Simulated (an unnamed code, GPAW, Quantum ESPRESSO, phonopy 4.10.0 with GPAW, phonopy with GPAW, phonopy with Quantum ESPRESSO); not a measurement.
# Na3SBr (Pm-3m): what a setting does to phonons from forces, part 3 of 3

Wanted: convergence of finite-displacement phonons of Na3SBr (Pm-3m).

Quantum ESPRESSO 7.5; DFT LDA, scalar-relativistic, plane waves, JTH PAW pseudopotentials (first level; the others are named where they enter).

So far, highest optical zone-centre mode (no LO-TO term) (cm⁻¹): step 5 (from forces to phonons, Quantum ESPRESSO LDA (own cell)) 366; step 10 (force constants by phonopy, shift 0.001 Å, LDA, phonopy 4.10.0 with GPAW) 363; step 13 (force constants by phonopy, shift 0.005 Å, LDA, phonopy 4.10.0 with GPAW) 363; step 16 (force constants by phonopy, shift 0.05 Å, LDA, phonopy 4.10.0 with GPAW) 363; step 19 (from forces to phonons, shift 0.1 Å, LDA, phonopy 4.10.0 with GPAW) 365.

The structure was built from a prototype and need not be the compound's stable phase.

## Step 21: Displaced cells, shift 0.2 Å

Level of this step: DFT LDA, scalar-relativistic, plane waves, GPAW PAW setups (GPAW).

Contents of forces.py:

```python
import os
import numpy as np
from ase.io import read, write
from gpaw import GPAW, PW, FermiDirac
from glob import glob
from ase.parallel import parprint, world

def calculator(label):
    return GPAW(mode=PW(650), xc='LDA', kpts={'size': (6, 6, 6), 'gamma': True}, occupations=FermiDirac(0.01),
                convergence={'forces': 1e-4, 'density': 1e-7}, maxiter=200, txt=label + '.txt')

forces = []
for name in sorted(glob('POSCAR-*')):
    atoms = read(name, format='vasp')
    atoms.calc = calculator(name.replace('POSCAR', 'disp'))
    forces.append(atoms.get_forces())
    parprint(name, 'energy', round(atoms.get_potential_energy(), 6), 'eV  largest force', round(float(abs(forces[-1]).max()), 5), 'eV/A', flush=True)
if world.rank == 0:
    np.save('forces.npy', np.array(forces))
```

Contents of POSCAR:

```
Br S  Na
 1.0000000000000000
     5.1073088000000011    0.0000000000000000    0.0000000000000000
     0.0000000000000000    5.1073088000000011    0.0000000000000000
     0.0000000000000000    0.0000000000000000    5.1073088000000011
 Br  S   Na 
   1   1   3
Direct
  0.0000000000000000  0.0000000000000000  0.0000000000000000
  0.5000000000000000  0.5000000000000000  0.5000000000000000
  0.5000000000000000  0.5000000000000000  0.0000000000000000
  0.5000000000000000  0.0000000000000000  0.5000000000000000
  0.0000000000000000  0.5000000000000000  0.5000000000000000
```

Contents of displace.py:

```python
import phonopy
from phonopy.interface.calculator import read_crystal_structure, write_supercells_with_displacements

cell, info = read_crystal_structure('POSCAR', interface_mode='vasp')
ph = phonopy.Phonopy(cell, supercell_matrix=[1, 1, 1], primitive_matrix='P')
ph.generate_displacements(distance=0.2)
write_supercells_with_displacements('vasp', ph.supercell, ph.supercells_with_displacements)
ph.save('phonopy_disp.yaml')
print(len(ph.supercells_with_displacements), 'displaced supercells of', len(ph.supercell), 'atoms')
```

The run is started by

```console
python displace.py
mpirun -n 4 gpaw python forces.py
```

What it wrote:

```text
POSCAR-001 energy -16.991248 eV  largest force 0.12284 eV/A
POSCAR-002 energy -16.851915 eV  largest force 1.46101 eV/A
POSCAR-003 energy -16.920812 eV  largest force 1.0283 eV/A
```

The largest force components lie between 0.12 and 1.5 eV/Å.

## Step 22: Force constants by phonopy, shift 0.2 Å

Contents of phonons.py:

```python
import numpy as np
import phonopy

ph = phonopy.load('phonopy_disp.yaml', produce_fc=False, is_nac=False)
f = np.load('forces.npy')
ph.forces = f - f.mean(axis=1, keepdims=True)
ph.produce_force_constants()
ph.symmetrize_force_constants()
ph.run_qpoints([[0, 0, 0]])
print('THz', np.round(ph.qpoints.frequencies[0], 3))
ph.set_irreps([0, 0, 0], degeneracy_tolerance=0.05)
ph.show_irreps()
```

The run is started by

```console
python phonons.py
```

What it wrote:

```text
THz [-1.895 -1.895 -1.895 -1.694 -1.694 -1.694 -0.    -0.     0.     3.308
  3.308  3.308 11.204 11.204 11.204]

-------------------------------
  Irreducible representations
-------------------------------
q-point: [0. 0. 0.]
Point group: m-3m
Point group at q-point: m-3m

Original rotation matrices:

     1         2         3         4         5         6
 --------  --------  --------  --------  --------  --------
  1  0  0  -1  0  0   0 -1  0   0  1  0  -1  0  0   1  0  0
  0  1  0   0 -1  0   1  0  0  -1  0  0   0 -1  0   0  1  0
  0  0  1   0  0 -1   0  0  1   0  0 -1   0  0  1   0  0 -1

     7         8         9        10        11        12
 --------  --------  --------  --------  --------  --------
[...]
13        14        15        16        17        18
 --------  --------  --------  --------  --------  --------
[...]
37        38        39        40        41        42
[...]
43        44        45        46        47        48
[...]
Transformation matrix:

 1.000  0.000  0.000
 0.000  1.000  0.000
[...]
C2        sgd       C3        S6        C4        S4
[...]
C3        S6        C2        sgd       C3        S6
[...]
C4        S4        C3        S6        C4        S4
[...]
C3        S6        C2        sgd       C3        S6
 --------  --------  --------  --------  --------  --------
[...]
C2        sgd       C3        S6        C4        S4
 --------  --------  --------  --------  --------  --------
[...]
0  0 -1   0  0  1   0  0 -1   0  0  1   0  0 -1   0  0  1
  0 -1  0   0  1  0  -1  0  0   1  0  0   0  1  0   0 -1  0

Character table:

  1 (  -1.895): T1u
    ( 3,   0.0) ( 3, 180.0) ( 1,   0.0) ( 1, 180.0) ( 1, 180.0) ( 1,   0.0)
    ( 1,   0.0) ( 1, 180.0) ( 1, 180.0) ( 1,   0.0) ( 1, 180.0) ( 1,   0.0)
    ( 1, 180.0) ( 1,   0.0) ( 1, 180.0) ( 1,   0.0) ( 0,   0.0) ( 0,   0.0)
[...]
4 (  -1.694): T2u
[...]
7 (  -0.000): T1u
[...]
10 (   3.308): T1u
[...]
13 (  11.204): T1u
[...]
( 0,   0.0) ( 0,   0.0) ( 1, 180.0) ( 1,   0.0) ( 0,   0.0) ( 0,   0.0)
    ( 1, 180.0) ( 1,   0.0) ( 0,   0.0) ( 0,   0.0) ( 1,   0.0) ( 1, 180.0)
```

The highest optical mode goes from 366 cm⁻¹ in the first run to 374 cm⁻¹ in the same cell.

## Step 23: Side by side: Quantum ESPRESSO LDA JTH PAW 50 (own cell) and GPAW LDA 650, shift 0.2 A

Worked out from the results:

```
root-mean-square difference : 6.58 cm⁻¹
largest difference          : 10.38 cm⁻¹
```

Optical modes, paired by symmetry label. Frequencies side by side, by row:

```
q (reciprocal lattice)  mode  Quantum ESPRESSO LDA JTH PAW 50 (own cell) (cm⁻¹)  GPAW LDA 650, shift 0.2 A (cm⁻¹)
                 0 0 0     1                                             -61.45                            -63.22
                 0 0 0     2                                             -61.45                            -63.22
                 0 0 0     3                                             -61.45                            -63.22
                 0 0 0     4                                             -46.12                             -56.5
                 0 0 0     5                                             -46.12                             -56.5
                 0 0 0     6                                             -46.12                             -56.5
                 0 0 0    10                                              111.3                             110.4
                 0 0 0    11                                              111.3                             110.4
                 0 0 0    12                                              111.3                             110.4
                 0 0 0    13                                              365.9                             373.7
                 0 0 0    14                                              365.9                             373.7
                 0 0 0    15                                              365.9                             373.7
```

The largest difference on the solved modes is 10.4 cm⁻¹, 2.8 % of the first level's highest frequency, on a mode that goes from 46i to 56i cm⁻¹.

## Step 24: All levels side by side

Results are set side by side.

Optical modes at the zone centre, no LO-TO term. Levels:

```
                                     level  volume (Å³/atom)  highest (cm⁻¹)  median (cm⁻¹)  lowest optical (cm⁻¹)  imaginary modes
Quantum ESPRESSO LDA JTH PAW 50 (own cell)             26.64           365.9           32.6                  -61.5                6
                GPAW LDA 650, shift 0.02 A             26.64           362.8             33                  -61.7                6
               GPAW LDA 650, shift 0.001 A             26.64           362.7           33.1                  -61.6                6
               GPAW LDA 650, shift 0.005 A             26.64           362.7           33.1                  -61.6                6
                GPAW LDA 650, shift 0.05 A             26.64           363.4           32.7                  -61.7                6
                 GPAW LDA 650, shift 0.1 A             26.64           365.5           31.5                    -62                6
                 GPAW LDA 650, shift 0.2 A             26.64           373.7           26.9                  -63.2                6
```

The highest mode spans 362.7 to 373.7 cm⁻¹ over the rows.

## Step 25: Outcome

```json
{
  "space group after relaxation": "Pm-3m",
  "highest and lowest optical mode, Quantum ESPRESSO LDA JTH PAW 50 (own cell)": "366 and -62 cm⁻¹",
  "highest and lowest optical mode, GPAW LDA 650, shift 0.02 A": "363 and -62 cm⁻¹",
  "highest and lowest optical mode, GPAW LDA 650, shift 0.001 A": "363 and -62 cm⁻¹",
  "highest and lowest optical mode, GPAW LDA 650, shift 0.005 A": "363 and -62 cm⁻¹",
  "highest and lowest optical mode, GPAW LDA 650, shift 0.05 A": "363 and -62 cm⁻¹",
  "highest and lowest optical mode, GPAW LDA 650, shift 0.1 A": "366 and -62 cm⁻¹",
  "highest and lowest optical mode, GPAW LDA 650, shift 0.2 A": "374 and -63 cm⁻¹",
  "highest optical zone-centre mode (no LO-TO term) (first level)": "365.9 cm⁻¹"
}
```

What this shows: Beside shift 0.02 A, shift 0.001 A, shift 0.005 A, shift 0.05 A and shift 0.1 A hold all modes within the tolerance of 4 cm⁻¹, while shift 0.2 A moves one by 10.9 cm⁻¹. Against the plane-wave reference shift 0.02 A misses by 0.43 % of its highest frequency (root mean square), an offset that the series doesn't resolve (program, basis, potentials). With Quantum ESPRESSO LDA the optical modes of Na3SBr at the zone centre run from 61i to 366 cm⁻¹, so the structure is a saddle point at this level. Without the LO-TO term the highest polar mode is the transverse one. Every level has imaginary modes at the zone centre, so this structure is a saddle point. All members share one cell. Only the limit of small shifts gives harmonic frequencies; anharmonic terms grow as the square of the shift, soonest in soft modes. Linewidths and thermal expansion are left out. The unnamed code's run uses PAW files made for PBE under another functional. The structure is a hypothetical one, built on a prototype.

[Host names and launcher messages were left out of these logs when they were recorded.]

[Logs are printed without paths, hosts, clocks, repeated set-up lines and the standing remarks that a program may print on its own settings, such as how far it seeks lower states.]

[Hosts, paths, dates, database ids (printed as entryN), source tags and the programs' standing remarks are cut or masked in the printed files.]
